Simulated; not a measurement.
# What went wrong? random alloy of the diamond Si-Ge line, x = 0.625 (64 atoms)

Program: an electronic-structure code. The cell: 24 Si and 40 Ge.

input.yaml reads:

```yaml
crystal:
  lattice:
    - [11.30175, 0.0, 0.0]
    - [0.0, 11.30175, 0.0]
    - [0.0, 0.0, 11.30175]
  atoms:
    - { symbol: Si, position: [0.00287, 0.99892, 0.99907] }
    - { symbol: Si, position: [0.1231, 0.12653, 0.12093] }
    - { symbol: Ge, position: [0.00309, 0.24865, 0.25056] }
    - { symbol: Ge, position: [0.12456, 0.37759, 0.37135] }
    - { symbol: Ge, position: [0.24943, 0.99932, 0.25201] }
    - { symbol: Si, position: [0.37305, 0.12469, 0.37345] }
    - { symbol: Ge, position: [0.25007, 0.25103, 0.99805] }
    - { symbol: Ge, position: [0.37703, 0.3766, 0.12589] }
    - { symbol: Ge, position: [0.00159, 0.99879, 0.49978] }
    - { symbol: Ge, position: [0.12334, 0.12453, 0.62594] }
    - { symbol: Si, position: [0.99878, 0.2493, 0.74878] }
    - { symbol: Ge, position: [0.1235, 0.37381, 0.87498] }
    - { symbol: Ge, position: [0.24802, 0.00041, 0.75294] }
    - { symbol: Ge, position: [0.37631, 0.12466, 0.87343] }
    - { symbol: Ge, position: [0.24868, 0.253, 0.50009] }
    - { symbol: Ge, position: [0.37387, 0.37534, 0.62872] }
    - { symbol: Si, position: [0.00021, 0.50109, 0.00053] }
    - { symbol: Si, position: [0.12438, 0.62298, 0.12438] }
    [... 40 atom lines left out ...]
    - { symbol: Si, position: [0.50008, 0.7496, 0.75236] }
    - { symbol: Si, position: [0.62449, 0.8762, 0.87443] }
    - { symbol: Ge, position: [0.74775, 0.50055, 0.75089] }
    - { symbol: Si, position: [0.87729, 0.6248, 0.87391] }
    - { symbol: Ge, position: [0.751, 0.75043, 0.5005] }
    - { symbol: Si, position: [0.87487, 0.87705, 0.62565] }
kpoints:
  mp_grid: { grid: [1, 1, 1] }
hamiltonian:
  xc: pbe
scf:
  occupations: { method: fixed }
  eigensolver: { kind: { support_functions: { accuracy: medium, radius: 2.0 } } }
  max_iter: 60
output:
  forces: true
```

Command:

```
dft run input.yaml --threads 4 --pin off --max-ram 8192MiB --backend cpu --events-out ev --progress --plain --runs-dir out
```

Output:

```text
Warning: scf.eigensolver.kind.support_functions: disabling space-group detection — the functions' gradient is summed over unrotated k-points, so no spatial operation reduces the k-mesh or symmetrises the density; time reversal is kept, so that k and −k are solved as one point where they differ and the mesh holds both, and exact exchange and, on two spinor components, a DFT+U term hold to it where the run has them: [...]
settings of this run that can trade accuracy for cost: scf.eigensolver.kind.support_functions [...]
Engine: dft, aarch64-unknown-linux-gnu
Pseudopotentials: kind: paw
Pseudopotential: Si, paw, valence charge 4, recommended cutoff 420 eV (normal), Si.paw
Pseudopotential: Ge, paw, valence charge 14, recommended cutoff 420 eV (normal), Ge.paw
[... 5 lines on functional and potentials left out ...]
Error: SCF: the radius of support functions is under 4.02 Å, the least for these sites at the functions' level (scf.eigensolver.kind.support_functions.accuracy). Use scf.eigensolver.kind: auto, or type scf.eigensolver.kind.support_functions.radius at least as long, [...]
```

Wall time 1.6 s (4 threads of Arm Neoverse V1, shared host); peak memory 0.29 GiB.

What is at fault here, and what would mend it?

A radius far too short: support_functions.accuracy = "medium" and support_functions.radius = 2.0.

The fix is to leave the radius at the level's default.

The run ended with an error.

[Logs are printed without paths, hosts, clocks, repeated set-up lines and the standing remarks that a program may print on its own settings, such as how far it seeks lower states.]

[Hosts, paths, dates, database ids (printed as entryN), source tags and the programs' standing remarks are cut or masked in the printed files.]
